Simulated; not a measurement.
Computed results, one entry a study.

```cif
data_tisi2p4
_symmetry_space_group_name_H-M 'P 1'
_symmetry_Int_Tables_number 1
_cell_length_a 3.5042
_cell_length_b 3.5042
_cell_length_c 27.3373
_cell_angle_alpha 90.000
_cell_angle_beta 90.000
_cell_angle_gamma 120.000
_cell_volume 290.72
loop_
_atom_site_label
_atom_site_type_symbol
_atom_site_fract_x
_atom_site_fract_y
_atom_site_fract_z
_atom_site_occupancy
P1 P 0.00000 0.00000 0.32922 1
Si2 Si 0.33333 0.66667 0.36619 1
P3 P 0.33333 0.66667 0.44795 1
Ti4 Ti 0.00000 0.00000 0.50000 1
P5 P 0.33333 0.66667 0.55205 1
Si6 Si 0.33333 0.66667 0.63381 1
P7 P 0.00000 0.00000 0.67078 1
_calc_subject 'TiSi2P4 monolayer in a perpendicular field'
_calc_method 'plane-wave DFT, PBE-D3(BJ), built-in PAW (and 1 further level or step)'
_calc_program 'unnamed code'
_calc_settings_of_one_run 'cutoff 420 eV, 18×18×1 k-mesh, smearing width 0.02585 eV, 1 layers, stack TiSi2P4 monolayer'
_calc_cost '4 runs, 3.6 min in all on 2 threads of Arm Neoverse V1, shared host (the runs of this entry)'
_calc_notes 'The program’s warnings: xc potential rough in thin density. The main runs have no spin polarisation; a magnetic state could lie lower and would change these results. The outer anions sit over the metal atoms, one of several polytypes of such layers and not the lowest for every compound.'
_calc_gap_without_field 'none'
_calc_work_function_upper_face '5.55 eV'
_calc_equivalent_conductor_thickness_atoms_held '11.3 Å'
```

[Logs are printed without paths, hosts, clocks, repeated set-up lines and the standing remarks that a program may print on its own settings, such as how far it seeks lower states.]

[Hosts, paths, dates, database ids (printed as entryN), source tags and the programs' standing remarks are cut or masked in the printed files.]

[Maps of the electrostatic potential energy from the program leave out the sawtooth potential of an applied field or a dipole correction, so their vacuum need not be flat; planar profiles and work functions include it.]
